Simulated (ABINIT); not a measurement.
# Calculated records

Some values are withheld and marked by numbers in brackets.

```
Mg3PbS (Pm-3m): zone-centre phonons
1.0
     4.75220    0.00000    0.00000
     0.00000    4.75220    0.00000
     0.00000    0.00000    4.75220
Pb S Mg
1 1 3
Direct
  0.00000 0.00000 0.00000
  0.50000 0.50000 0.50000
  0.50000 0.50000 0.00000
  0.50000 0.00000 0.50000
  0.00000 0.50000 0.50000
# method: DFT LDA, scalar-relativistic, plane waves, HGH norm-conserving pseudopotentials
# program: ABINIT 10.8.3
# settings of one run: cutoff 30 Ha, 6×6×6 k-mesh, nonlocal form Legendre, Gaussian occupations, smearing width 0.01 Ha, q point (0, 0, 0), tolvrs 1.00e-10
# notes: The structure was built from a prototype and need not be the compound’s stable phase. The program’s warnings: Pseudopotential file pspxc: 1, not equal TO input ixc: 7 
. Spin-orbit coupling is left out, which can matter for the heavy elements here. The HGH files keep few electrons and have no core correction, which is cheap but rough for Mg and Pb. In a metal the frequencies hang on the k mesh and the smearing, most of all near Kohn anomalies.
# space group after relaxation: Pm-3m
# volume per atom: 21.5 Å³
# highest optical zone-centre mode (no LO-TO term): 428.7 cm⁻¹
# lowest optical zone-centre mode: [1]
# imaginary optical modes at the zone centre (no q mesh in this session): yes
```

Q: Give the missing entries.

[1] lowest optical zone-centre mode (Mg3PbS): -116.1 cm⁻¹. At the LDA level the optical modes of Mg3PbS (Pm-3m) at the zone centre run from 116i to 429 cm⁻¹, so the structure is a saddle point, with 6 modes beyond 10i cm⁻¹ there.

Measured cost of this study's runs, whether or not they are used above (ABINIT, LDA, Mg3PbS, 5 atoms), on shared hosts:

| run | k-mesh | cutoff | hardware | runs | wall time |
| --- | --- | --- | --- | --- | --- |
| single point | 4×4×4 | 30 Ha | 4 MPI ranks of Arm Neoverse V1 | 1 | 9.2 s |
| relax cell and atoms | 4×4×4 | 31 Ha | 4 MPI ranks of Arm Neoverse V1 | 2 | 12 s to 1.7 min each |
| relax cell and atoms | 6×6×6 | 38 Ha | 4 MPI ranks of Arm Neoverse V1 | 1 | 64 s |
| single point | 6×6×6 | 30 Ha | 4 MPI ranks of Arm Neoverse V1 | 1 | 15 s |
| zone-centre linear response | 6×6×6 | 30 Ha | 4 MPI ranks of Arm Neoverse V1 | 1 | 1.8 min |
| zone-centre analysis | 6×6×6 | 30 Ha | 1 thread of Arm Neoverse V1 | 2 | 0.5 to 0.53 s each |

Each time is that of one step. Some steps read the files of earlier runs, which need not all be listed here.

[Host names and launcher messages were left out of these logs when they were recorded.]

[Logs are printed without paths, hosts, clocks, repeated set-up lines and the standing remarks that a program may print on its own settings, such as how far it seeks lower states.]

[Hosts, paths, dates, database ids (printed as entryN), source tags and the programs' standing remarks are cut or masked in the printed files.]
